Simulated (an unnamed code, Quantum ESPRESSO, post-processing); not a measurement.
Entries from a set of simulations; values are calculated unless marked as measured.

```xyz
11
Lattice="7.500 0.000 0.000 0.000 7.500 0.000 0.000 0.000 23.700" Properties=species:S:1:pos:R:3 subject="Ge chain with a H atom bridging one bond: ballistic transmission" method="plane-wave DFT, LDA, GBRV ultrasoft pseudopotentials (and 3 further levels or steps)" program="Quantum ESPRESSO 7.5, the unnamed code and post-processing" settings_of_one_run="cutoff 34 Ry, smearing, Marzari-Vanderbilt smearing, smearing width 0.01 Ry, SCF threshold 1.00e-7 Ry, gbrv-lda-1.5 potentials, 1×1×3 k-mesh, mpi ranks 2, pools 1, omp threads 1" notes="The geometry is as built, not relaxed, and the leads are short." conductance_from_t_at_the_fermi_level_a_cell="2.80 G₀" lead_channels_per_spin="3.00" the_same_conductance_by_dft="2.80 G₀"
Ge    3.750    3.750    0.000
Ge    3.750    3.750    2.350
Ge    3.750    3.750    4.700
Ge    3.750    3.750    7.050
Ge    3.750    3.750    9.400
H     4.370    3.750   10.675
Ge    3.750    3.750   11.950
Ge    3.750    3.750   14.300
Ge    3.750    3.750   16.650
Ge    3.750    3.750   19.000
Ge    3.750    3.750   21.350
```

Measured cost of this study's runs, whether or not they are used above (LDA, Ge10H, 11 atoms), on shared hosts:

| program | run | k-mesh | cutoff | hardware | wall time |
| --- | --- | --- | --- | --- | --- |
| unnamed code | SCF and transmission | 1×1×4 | 420 eV | 2 threads of Arm Neoverse N1 | 2.2 min |

Each time is that of one step. Some steps read the files of earlier runs, which need not all be listed here.

[Logs are printed without paths, hosts, clocks, repeated set-up lines and the standing remarks that a program may print on its own settings, such as how far it seeks lower states.]

[Hosts, paths, dates, database ids (printed as entryN), source tags and the programs' standing remarks are cut or masked in the printed files.]

[Maps of the electrostatic potential energy from the unnamed code leave out the sawtooth potential of an applied field or a dipole correction, so their vacuum need not be flat; planar profiles and work functions include it.]
